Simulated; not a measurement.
# Pb on Ti(0001), fcc start, 2x2 cell: photoemission fingerprints, part 3 of 3

Wanted: core-level shifts and unfolded surface bands for Pb on Ti(0001), fcc start, 2x2 cell.

DFT, PBE, plane-wave PAW, default files, scalar-relativistic.

So far, work function, upper face (eV): step 2 (the clean face) 4.41; step 3 (relaxing the atoms) 4.40; step 4 (bands by layer) 4.40.

### 7. Before relaxation

The unrelaxed cell shows how much of the result comes from relaxation.

Contents of input.yaml:

```yaml
crystal:
  lattice:
    - [5.88, 0.0, 0.0]
    - [2.94, 5.0922293743, 0.0]
    - [0.0, 0.0, 23.825]
  atoms:
    - { symbol: Pb, position: [0.168873081, 0.166666667, 0.685204617] }
    - { symbol: Ti, position: [0.0, 0.0, 0.607555089] }
    - { symbol: Ti, position: [0.5, 0.0, 0.607555089] }
    - { symbol: Ti, position: [0.0, 0.5, 0.607555089] }
    - { symbol: Ti, position: [0.5, 0.5, 0.607555089] }
    - { symbol: Ti, position: [0.833333333, 0.333333333, 0.50996852] }
    - { symbol: Ti, position: [0.333333333, 0.333333333, 0.50996852] }
    - { symbol: Ti, position: [0.833333333, 0.833333333, 0.50996852] }
    - { symbol: Ti, position: [0.333333333, 0.833333333, 0.50996852] }
    - { symbol: Ti, position: [0.0, 0.0, 0.412381952] }
    - { symbol: Ti, position: [0.5, 0.0, 0.412381952] }
    - { symbol: Ti, position: [0.0, 0.5, 0.412381952] }
    - { symbol: Ti, position: [0.5, 0.5, 0.412381952] }
    - { symbol: Ti, position: [0.833333333, 0.333333333, 0.314795383] }
    - { symbol: Ti, position: [0.333333333, 0.333333333, 0.314795383] }
    - { symbol: Ti, position: [0.833333333, 0.833333333, 0.314795383] }
    - { symbol: Ti, position: [0.333333333, 0.833333333, 0.314795383] }
kpoints:
  mp_grid: { grid: [6, 6, 1] }
scf:
  occupations: { method: fermi_dirac, width: 0.05 }
  n_extra_bands: 20
hamiltonian:
  xc: pbe
  pseudopotentials: { kind: paw }
output:
  forces: true
  write_potential: true
  volumetric_format: []
  efg: { contact_densities: true }
  dos:
    projected:
      site_lists:
        adsorbate: [0]
        layer_1: [1, 2, 3, 4]
        layer_2: [5, 6, 7, 8]
        layer_3: [9, 10, 11, 12]
        other_layers: [13, 14, 15, 16]
    de: 0.05
    e_range: [-30, 12]
    method: { smearing: { sigma: 0.15, scheme: gaussian } }
  eigenstates:
    kpoints:
      - [0.33333333, -0.33333333, 0.0]
      - [0.25, -0.375, 0.0]
      - [0.16666667, -0.41666667, 0.0]
      - [0.08333333, -0.45833333, 0.0]
      - [0.0, 0.5, 0.0]
      - [-0.08333333, 0.45833333, 0.0]
      # [... 29 more points ...]
      - [0.25, 0.5, 0.0]
      - [0.29166667, -0.41666667, 0.0]
    e_range: [-8.0, 4.0]
    unfold:
      supercell_matrix: [[2, 0, 0], [0, 2, 0], [0, 0, 1]]
      layers:
        axis: 3
        edges: [0.146905, 0.436778, 0.436878, 0.56312, 0.56322, 0.853094]
efield:
  axis: 3
  dipole_correction: true
```

Command:

```
$ dft run input.yaml --threads 8 --pin off --max-ram 20480MiB --backend cpu --events-out ev --progress --plain --runs-dir out
```

It took 1.8 min on 8 threads of Arm Neoverse V2, shared host; peak memory 5.4 GiB.

Numbers from this step:

| Item | Value |
| --- | --- |
| free energy | -51892.9971 eV |
| energy at zero smearing | -51892.8806 eV |
| smearing term TS | 0.2329 eV |
| Fermi energy | 3.162 eV |
| DOS at the Fermi level | 28.70 states/eV/cell |
| work function, upper face | 4.620 eV |
| work function, lower face | 4.449 eV |

A(k,E), total over k along the path and E. Zero: Fermi level.

Ten even steps from '_' (0.0 eV⁻¹) to '@' (12.6 eV⁻¹), each cell a mean:
```
____..::::::::::::--**@@@@@@##==--------==--::::::----::____
----------::::::--==============--::::::::::::::::::::--==--
++====::....::--------::::::::------::::..........::----==++
::::--------------::..________..::--::::......__......::::::
--------====--::__________________..::::::::::::::::::::----
**++--::::::::..____________________....::::::::::::::--++**
::--==::........__________________................::--==--::
____..::......__..______________..........::::--------..____
________....__..__....______....__....__..::------..________
__________....____..__......____..____......________________
__________....______............____......__________________
____________..____________________..__..____________________
__________________..____________..__________________________
____________________....__....____..________________________
________________________________..__________________________
__________________..__________..____________________________
______________________........______________________________
____________________________________________________________
____________________________________________________________
____________________________________________________________
____________________________________________________________
____________________________________________________________
```
Columns: k along the path (Å⁻¹) from 0 to 3.37; rows upwards: E (eV) from -7.7 to 0.876.

Peaks of A(k,E) at the labelled points: for each region the eleven nearest the zero at most, each over 6 % of that point's highest, less those above the energy where the solved bands run out; weight and spread sum the levels within three half widths or 0.3 eV, so near peaks share levels. Peaks of the spectral function, the first 40 of 79 rows:

| point | weight on | E (eV) | A (1/eV) | weight near the peak | rms spread of levels (eV) |
| --- | --- | --- | --- | --- | --- |
| K | total | -1.24 | 13.4 | 5.304 | 0.108 |
| K | total | -0.7 | 6.932 | 2.21 | 0.075 |
| K | total | 0.02 | 9.759 | 5.073 | 0.142 |
| K | top | -2.14 | 0.236 | 0.066 | 0.087 |
| K | top | -1.24 | 2.573 | 1.1 | 0.116 |
| K | top | -0.72 | 1.385 | 0.563 | 0.121 |
| K | top | -0.5 | 1.099 | 0.88 | 0.211 |
| K | top | -0.22 | 1.781 | 1.512 | 0.144 |
| K | top | 0.02 | 3.691 | 1.495 | 0.126 |
| K | top | 0.78 | 0.346 | 0.213 | 0.161 |
| K | middle | -1.48 | 2.234 | 2.032 | 0.109 |
| K | middle | -1.24 | 5.265 | 2.081 | 0.11 |
| K | middle | -0.72 | 2.259 | 0.653 | 0.03 |
| K | middle | -0.06 | 1.882 | 0.662 | 0.061 |
| K | bottom | -1.24 | 5.553 | 2.119 | 0.102 |
| K | bottom | -0.7 | 3.364 | 0.969 | 0.022 |
| K | bottom | 0.08 | 5.081 | 2.795 | 0.129 |
| K | bottom | 0.26 | 4.014 | 2.26 | 0.103 |
| Γ | total | -5.68 | 3.168 | 0.987 | 0 |
| Γ | total | -4.6 | 3.136 | 0.966 | 0 |
| Γ | total | -3.4 | 3.127 | 0.952 | 0 |
| Γ | total | -2.72 | 3.18 | 0.981 | 0.034 |
| Γ | total | -0.1 | 4.007 | 1.218 | 0.05 |
| Γ | total | 0.42 | 6.68 | 3.998 | 0.18 |
| Γ | total | 0.74 | 18.16 | 6.953 | 0.07 |
| Γ | top | -4.6 | 0.648 | 0.2 | 0 |
| Γ | top | -3.4 | 1.029 | 0.316 | 0 |
| Γ | top | -2.72 | 0.849 | 0.266 | 0.057 |
| Γ | top | -0.2 | 0.795 | 0.233 | 0.039 |
| Γ | top | 0.32 | 1.385 | 0.488 | 0.069 |
| Γ | top | 0.88 | 4.198 | 2.052 | 0.141 |
| Γ | middle | -5.68 | 1.454 | 0.456 | 0 |
| Γ | middle | -4.6 | 0.893 | 0.274 | 0 |
| Γ | middle | -3.4 | 0.525 | 0.153 | 0 |
| Γ | middle | -2.72 | 1.182 | 0.368 | 0.021 |
| Γ | middle | -0.08 | 0.488 | 0.106 | 0.052 |
| Γ | middle | 0.44 | 2.221 | 1.007 | 0.167 |
| Γ | middle | 0.74 | 5.818 | 1.869 | 0.04 |
| Γ | bottom | -5.68 | 1.504 | 0.468 | 0 |
| Γ | bottom | -4.6 | 1.593 | 0.491 | 0 |

The planar mean, electrostatic potential oscillates, so the rows of the table below give means over windows of 1 Å about each position, cut where the curve ends. Its maxima inside the range that stand out by 2 % of the span (Å: eV): 8.6: -0.316, 11.0: -0.507, 13.3: -0.434. Its minima: 7.4: -12.9, 9.8: -12.7, 12.2: -12.6, 14.4: -12.7.

From the Fermi level. Planar mean, electrostatic potential against z; means over each step:

| z (Å) | planar mean, electrostatic potential (eV) |
| --- | --- |
| 0 | 4.52 |
| 1 | 4.47 |
| 2 | 4.45 |
| 3 | 4.45 |
| 4 | 4.42 |
| 5 | 4.18 |
| 6 | 2.17 |
| 7 | -8.10 |
| 8 | -7.74 |
| 9 | -3.98 |
| 10 | -10.6 |
| 11 | -2.38 |
| 12 | -10.8 |
| 13 | -3.78 |
| 14 | -7.96 |
| 15 | -8.13 |
| 16 | -1.83 |
| 17 | 1.09 |
| 18 | 4.26 |
| 19 | 4.59 |
| 20 | 4.62 |
| 21 | 4.62 |
| 22 | 4.62 |
| 23 | 4.59 |

Levels are drawn here with a half width of 0.1 eV, so heights of A(k,E) don't compare between steps with other widths.

The two runs compared:

| quantity | this run | base run | difference |
| --- | --- | --- | --- |
| work function, upper face (eV) | 4.6196 | 4.3991 | 0.221 |
| work function, lower face (eV) | 4.4486 | 4.4568 | -0.00820 |
| DOS at the Fermi level (states/eV/cell) | 28.699 | 27.549 | 1.15 |

One result that differs is the work function, upper face, 4.62 eV against 4.40 eV.

### 8. Spin texture

This step: DFT, PBE, plane-wave PAW, default files, with spin-orbit coupling.

With spinors each state has a spin direction, which spin-resolved photoemission measures; a small grid round the zone centre shows its winding.

Contents of input.yaml:

```yaml
crystal:
  lattice:
    - [5.88, 0.0, 0.0]
    - [2.94, 5.0922293743, 0.0]
    - [0.0, 0.0, 23.825]
  atoms:
    - { symbol: Pb, position: [0.3341184431, 0.3323022707, 0.7064581186] }
    - { symbol: Ti, position: [0.000254917, -0.0003698064, 0.6119324189] }
    - { symbol: Ti, position: [0.4943913973, 0.0114089757, 0.6039557476] }
    - { symbol: Ti, position: [0.0121902094, 0.4936761168, 0.6040048443] }
    - { symbol: Ti, position: [0.4943456887, 0.4937011883, 0.6039935137] }
    - { symbol: Ti, position: [0.8362520915, 0.3276669778, 0.5144904126] }
    - { symbol: Ti, position: [0.3335311985, 0.3330548061, 0.5090917302] }
    - { symbol: Ti, position: [0.8362835379, 0.8356549605, 0.5144725148] }
    - { symbol: Ti, position: [0.328206229, 0.8356769805, 0.5144657575] }
    - { symbol: Ti, position: [0.0, 0.0, 0.412381952] }
    - { symbol: Ti, position: [0.5, 0.0, 0.412381952] }
    - { symbol: Ti, position: [0.0, 0.5, 0.412381952] }
    - { symbol: Ti, position: [0.5, 0.5, 0.412381952] }
    - { symbol: Ti, position: [0.833333333, 0.333333333, 0.314795383] }
    - { symbol: Ti, position: [0.333333333, 0.333333333, 0.314795383] }
    - { symbol: Ti, position: [0.833333333, 0.833333333, 0.314795383] }
    - { symbol: Ti, position: [0.333333333, 0.833333333, 0.314795383] }
kpoints:
  mp_grid: { grid: [6, 6, 1] }
  band_path:
    path:
      - [-0.2339578, -0.3195923, 0.0]
      - [-0.1754683, -0.2903475, 0.0]
      - [-0.1169789, -0.2611028, 0.0]
      - [-0.0584894, -0.2318581, 0.0]
      - [0.0, -0.2026134, 0.0]
      - [0.0584894, -0.1733686, 0.0]
      # [... 73 more points ...]
      - [0.1754683, 0.2903475, 0.0]
      - [0.2339578, 0.3195923, 0.0]
    npoints: 1
scf:
  occupations: { method: fermi_dirac, width: 0.05 }
  n_extra_bands: 40
hamiltonian:
  xc: pbe
  pseudopotentials: { kind: paw_fr }
output:
  forces: true
  write_potential: true
  volumetric_format: []
  fatbands: true
efield:
  axis: 3
  dipole_correction: true
magnetization:
  noncollinear: true
  spin_orbit: true
```

It took 13 min on 8 threads; peak memory 16 GiB.

Residual by cycle:

cycle, log10 residual and a bar from the least value:
```
        1        2.5 ##############################
        2        2.2 #############################
        3        0.9 #########################
        4       -0.7 ####################
        5       -1.3 ##################
        6       -1.7 #################
        7       -2.7 #############
        8       -3.0 ############
        9       -4.2 #########
       10       -4.8 ######
       11       -6.0 ###
       12       -6.9
```

The run was cut off at its time limit.

After 12 cycles the residual stands at 1.4e-7.

### 9. What came out

* work function: 4.40 eV (other face 4.46 eV)
* change from the clean face: -0.01 eV
* Ti 3d centre of the filled part above −10 eV, from the plotted curve, layer 1: -1.24 eV
* Ti 3d centre of the filled part above −10 eV, from the plotted curve, layer 3: -1.31 eV
* Ti core shifts among the listed atoms, from the last listed one: -0.05 to +0.00 eV

**Reading.** The Fermi level of Pb on Ti(0001), fcc start, 2x2 cell lies 4.40 eV (other face 4.46 eV) below the vacuum, a change of -0.01 eV from the clean face. Only the strongest levels a point were stored, too few to count surface states. The group slid 1.7 Å sideways from its starting site. After relaxation Pb1 stands 2.39 Å above the top layer, bonded to 3 Ti atoms at 2.94 Å. The bare lower face differs from the lower face of the clean 1×1 slab by 0.03 eV, a measure of the error from mesh and slab. Core shifts: Ti -0.05 to +0.00 eV. At 21.2 eV the valence spectrum has its highest listed peak within 10.8 eV at 0.9 eV (Ti 3d). At 1486.7 eV the valence spectrum has its highest listed peaks within 13 eV at 0.9 eV (Ti 3d), 2.1 eV (Ti 4s), 2.9 eV (Ti 4s), 3.6 eV (Ti 4s) and 8.0 eV (Pb 6s), and the deeper Pb 5d line at 16.4 eV is higher still (without the spin–orbit splitting that a measurement shows). The shell named is the one with most of the intensity, cross sections included, not always the one with most states there. With the starting positions, the work function moves from 4.40 to 4.62 eV. Semilocal functionals put filled localised shells such as Pb 5d too near the top of the filled states. Spin–orbit coupling is left out, which matters for the heavy atoms here. The slab's own atoms span 7.1 Å, so bulk bands appear as a few quantum-well levels, and states of the two faces can mix. The program warns of density or levels in the vacuum in some of these runs, so vacuum levels and energy differences can be a little off.

[Logs are printed without paths, hosts, clocks, repeated set-up lines and the standing remarks that a program may print on its own settings, such as how far it seeks lower states.]

[Hosts, paths, dates, database ids (printed as entryN), source tags and the programs' standing remarks are cut or masked in the printed files.]

[Maps of the electrostatic potential energy from the program leave out the sawtooth potential of an applied field or a dipole correction, so their vacuum need not be flat; work functions include it.]
